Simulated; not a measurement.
Computed results, one entry a study.

```
I(V) of Fe(100) / 5.5 Å vacuum / Fe(100)
1.0
     2.86650    0.00000    0.00000
     0.00000    2.86650    0.00000
     0.00000    0.00000   65.36400
Fe
34
Direct
  0.00000 0.00000 0.10709
  0.50000 0.50000 0.12902
  0.00000 0.00000 0.15095
  0.50000 0.50000 0.17287
  0.00000 0.00000 0.19480
  0.50000 0.50000 0.21673
  0.00000 0.00000 0.23866
  0.50000 0.50000 0.26058
  0.00000 0.00000 0.28251
  0.50000 0.50000 0.30444
  0.00000 0.00000 0.32636
  0.50000 0.50000 0.34829
  0.00000 0.00000 0.37022
  0.50000 0.50000 0.39215
  0.00000 0.00000 0.41407
  0.50000 0.50000 0.43600
  0.00000 0.00000 0.45793
  0.00000 0.00000 0.54207
  0.50000 0.50000 0.56400
  0.00000 0.00000 0.58593
  0.50000 0.50000 0.60785
  0.00000 0.00000 0.62978
  0.50000 0.50000 0.65171
  0.00000 0.00000 0.67364
  0.50000 0.50000 0.69556
  0.00000 0.00000 0.71749
  0.50000 0.50000 0.73942
  0.00000 0.00000 0.76134
  0.50000 0.50000 0.78327
  0.00000 0.00000 0.80520
  0.50000 0.50000 0.82713
  0.00000 0.00000 0.84905
  0.50000 0.50000 0.87098
  0.00000 0.00000 0.89291
# method: plane-wave DFT, PBE, PAW files, collinear spin; density and current solved under bias between two reservoirs (Landauer), atoms on ideal sites; PAW set soft_1
# program: unnamed code
# settings of one run: cutoff 420 eV, 7×7×1 k-mesh, Fermi-Dirac occupations, smearing width 0.1 eV, left face Fe(100), right face Fe(100), gap 5.5 A, plane to plane, alignment parallel, PAW set soft 1, starting moments on Fe, summing to 102 μB
# cost: 2 runs, 2.4 h in all on 4 threads of Arm Neoverse V1, shared host (the runs of this entry)
# notes: The run is spin-polarised, with a total moment of 80.55 μB a cell (absolute 84.54). The program’s warnings: xc potential rough in thin density. One magnetic start was tried for each arrangement, and the two spins conduct in parallel without mixing.
# conductance at 0 V: 5.7e13 S/m²
# current density at 0.2 V: 7.17e12 A/m²
# current density at 0.5 V: 1.69e13 A/m²
# current density at 1 V: 3.19e13 A/m²
# voltage drop at 1 V: 0.981 V
```

[Logs are printed without paths, hosts, clocks, repeated set-up lines and the standing remarks that a program may print on its own settings, such as how far it seeks lower states.]

[Hosts, paths, dates, database ids (printed as entryN), source tags and the programs' standing remarks are cut or masked in the printed files.]
